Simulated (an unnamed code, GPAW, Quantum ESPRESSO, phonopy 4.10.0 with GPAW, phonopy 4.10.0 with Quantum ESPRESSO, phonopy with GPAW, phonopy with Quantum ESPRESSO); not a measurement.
# TlH3 (Pm-3m): modes at Γ in several programs, part 2 of 2

Aim: the zone-centre modes of TlH3 (Pm-3m) from the forces on displaced atoms, in more than one program.

unnamed code; DFT LDA, scalar-relativistic, plane waves, PAW (first level; the others are named where they enter).

So far, highest optical zone-centre mode (no LO-TO term) (cm⁻¹): step 6 (reference phonons by linear response, LDA) 1486; step 9 (force constants by phonopy, GPAW LDA (own cell)) 1483; step 13 (force constants by phonopy, Quantum ESPRESSO LDA (own cell)) 1489.

The structure was built from a prototype and need not be the compound's stable phase.

### Step 14. Side by side: unnamed-code LDA and Quantum ESPRESSO LDA PseudoDojo 62 (own cell)

Worked out from the results:

```yaml
root_mean_square_difference: 3.18 cm⁻¹
largest_difference: 3.6 cm⁻¹
```

Optical modes, paired by symmetry label. Frequencies side by side, by row:

| q (reciprocal lattice) | mode | unnamed-code LDA (cm⁻¹) | Quantum ESPRESSO LDA PseudoDojo 62 (own cell) (cm⁻¹) |
| --- | --- | --- | --- |
| 0 0 0 | 4 | 434 | 431.1 |
| 0 0 0 | 5 | 434 | 431.1 |
| 0 0 0 | 6 | 434 | 431.1 |
| 0 0 0 | 7 | 448.7 | 445.1 |
| 0 0 0 | 8 | 448.7 | 445.1 |
| 0 0 0 | 9 | 448.7 | 445.1 |
| 0 0 0 | 10 | 1486 | 1489 |
| 0 0 0 | 11 | 1486 | 1489 |
| 0 0 0 | 12 | 1486 | 1489 |

The largest difference on the solved modes is 3.6 cm⁻¹, 0.24 % of the first level's highest frequency, on a mode that goes from 449 to 445 cm⁻¹.

### Step 15. Displaced cells, GPAW LDA szp(dzp)

Atomic orbitals (szp(dzp)) on a grid make a smaller and less complete basis than plane waves.

This step: DFT LDA, scalar-relativistic, numerical atomic orbitals (szp(dzp)), GPAW PAW setups (GPAW 26.7.0).

File forces.py:

```python
import os
import numpy as np
from ase.io import read, write
from gpaw import GPAW, FermiDirac
from glob import glob
from ase.parallel import parprint, world

def calculator(label):
    return GPAW(mode='lcao', basis='szp(dzp)', h=0.14, xc='LDA', kpts={'size': (12, 12, 12), 'gamma': True},
                occupations=FermiDirac(0.1), convergence={'density': 1e-7}, maxiter=200, txt=label + '.txt')

forces = []
for name in sorted(glob('POSCAR-*')):
    atoms = read(name, format='vasp')
    atoms.calc = calculator(name.replace('POSCAR', 'disp'))
    forces.append(atoms.get_forces())
    parprint(name, 'energy', round(atoms.get_potential_energy(), 6), 'eV  largest force', round(float(abs(forces[-1]).max()), 5), 'eV/A', flush=True)
if world.rank == 0:
    np.save('forces.npy', np.array(forces))
```

File POSCAR:

```
Tl H 
 1.0000000000000000
     3.8609965203000001    0.0000000000000000    0.0000000000000000
     0.0000000000000000    3.8609965203000001    0.0000000000000000
     0.0000000000000000    0.0000000000000000    3.8609965203000001
 Tl  H  
   1   3
Direct
  0.0000000000000000  0.0000000000000000  0.0000000000000000
  0.5000000000000000  0.0000000000000000  0.0000000000000000
  0.0000000000000000  0.5000000000000000  0.0000000000000000
  0.0000000000000000  0.0000000000000000  0.5000000000000000
```

File displace.py:

```python
import phonopy
from phonopy.interface.calculator import read_crystal_structure, write_supercells_with_displacements

cell, info = read_crystal_structure('POSCAR', interface_mode='vasp')
ph = phonopy.Phonopy(cell, supercell_matrix=[1, 1, 1], primitive_matrix='P')
ph.generate_displacements(distance=0.02)
write_supercells_with_displacements('vasp', ph.supercell, ph.supercells_with_displacements)
ph.save('phonopy_disp.yaml')
print(len(ph.supercells_with_displacements), 'displaced supercells of', len(ph.supercell), 'atoms')
```

On the command line:

```console
python displace.py
mpirun -n 2 gpaw python forces.py
```

The run was cut off at its time limit.

The time allotted to this level ran out, so this level gives no phonons.

### Step 16. Displaced cells: a cutoff far too low

One setting is spoiled on purpose, to see what the program and the frequencies make of it.

This step: DFT LDA, scalar-relativistic, plane waves, GPAW PAW setups (GPAW 26.7.0).

Changes to forces.py since step 15:

```diff
@@ -3,3 +3,3 @@
 from ase.io import read, write
-from gpaw import GPAW, FermiDirac
+from gpaw import GPAW, PW, FermiDirac
 from glob import glob
@@ -8,4 +8,4 @@
 def calculator(label):
-    return GPAW(mode='lcao', basis='szp(dzp)', h=0.14, xc='LDA', kpts={'size': (12, 12, 12), 'gamma': True},
-                occupations=FermiDirac(0.1), convergence={'density': 1e-7}, maxiter=200, txt=label + '.txt')
+    return GPAW(mode=PW(120), xc='LDA', kpts={'size': (12, 12, 12), 'gamma': True}, occupations=FermiDirac(0.1),
+                convergence={'forces': 1e-4, 'density': 1e-7}, maxiter=200, txt=label + '.txt')
```

POSCAR is that of step 15.

displace.py is that of step 15.

The run ended normally, but on settings that are not sound.

The fault: a cutoff far too low.

The basis can't describe the potentials; the cutoff belongs at or above the value recommended for the files.

### Step 17. From forces to phonons: a cutoff far too low

File phonons.py:

```python
import numpy as np
import phonopy

ph = phonopy.load('phonopy_disp.yaml', produce_fc=False, is_nac=False)
f = np.load('forces.npy')
ph.forces = f - f.mean(axis=1, keepdims=True)
ph.produce_force_constants()
ph.symmetrize_force_constants()
ph.run_qpoints([[0, 0, 0]])
print('THz', np.round(ph.qpoints.frequencies[0], 3))
ph.set_irreps([0, 0, 0], degeneracy_tolerance=0.05)
ph.show_irreps()
```

On the command line:

```console
python phonons.py
```

The run ended normally, but on settings that are not sound.

The fault: a cutoff far too low; the solved modes run from 290 to 1841 cm⁻¹, where the sound run of this level has 437 to 1483 cm⁻¹, in its own cell.

The basis can't describe the potentials; the cutoff belongs at or above the value recommended for the files.

### Step 18. The ladder

Results are set side by side.

Optical modes at the zone centre, no LO-TO term. Levels:

| level | volume (Å³/atom) | highest (cm⁻¹) | median (cm⁻¹) | lowest optical (cm⁻¹) | imaginary modes | CPU time (s) |
| --- | --- | --- | --- | --- | --- | --- |
| unnamed-code LDA | 14.39 | 1486 | 448.7 | 434 | 0 | 57.2 |
| GPAW LDA 400 (own cell) | 14.3 | 1482 | 445.7 | 437.3 | 0 | – |
| Quantum ESPRESSO LDA PseudoDojo 62 (own cell) | 14.37 | 1489 | 445.1 | 431.1 | 0 | – |

The highest mode spans 1482.5 to 1489.2 cm⁻¹ over the rows.

### Step 19. What came out

```yaml
space_group_after_relaxation: Pm-3m
volume_per_atom: 14.4 Å³
highest_and_lowest_optical_mode_dft_lda: 1486 and 434 cm⁻¹
highest_and_lowest_optical_mode_gpaw_lda_400_own_cell: 1482 and 437 cm⁻¹
highest_and_lowest_optical_mode_quantum_espresso_lda_pseudodojo_62_own_cell: 1489 and 431 cm⁻¹
highest_optical_zone_centre_mode_no_lo_to_term_first_level: 1486 cm⁻¹
```

**Reading.** With unnamed-code LDA the optical modes of TlH3 at the zone centre run from 434 to 1486 cm⁻¹, so it is stable at Γ. Each in its own relaxed cell, Quantum ESPRESSO LDA PseudoDojo 62 misses unnamed-code LDA by 0.21 %, and GPAW LDA 400, the farthest, misses it by 0.23 % of its highest frequency (root mean square). GPAW LDA 400 (own cell) and Quantum ESPRESSO LDA PseudoDojo 62 (own cell) stand 0.36 % apart by the same measure. No phonons were obtained from GPAW LDA szp(dzp). No row of the table has an imaginary mode at the zone centre; other wavevectors were not solved. These are harmonic frequencies at zero temperature: anharmonic shifts and linewidths and thermal expansion are left out. Spin-orbit coupling is left out, which can matter for the heavy elements here. In a metal the frequencies hang on the k mesh and the smearing, most of all near Kohn anomalies. The structure is a hypothetical one, built on a prototype. The electrons are smeared by 0.1 eV in the forces, which acts like an electron temperature; in a metal or semimetal, modes can move by several per cent with it and with the k mesh.

[Host names and launcher messages were left out of these logs when they were recorded.]

[Logs are printed without paths, hosts, clocks, repeated set-up lines and the standing remarks that a program may print on its own settings, such as how far it seeks lower states.]

[Hosts, paths, dates, database ids (printed as entryN), source tags and the programs' standing remarks are cut or masked in the printed files.]

[This study's Quantum ESPRESSO runs used version 7.5.]
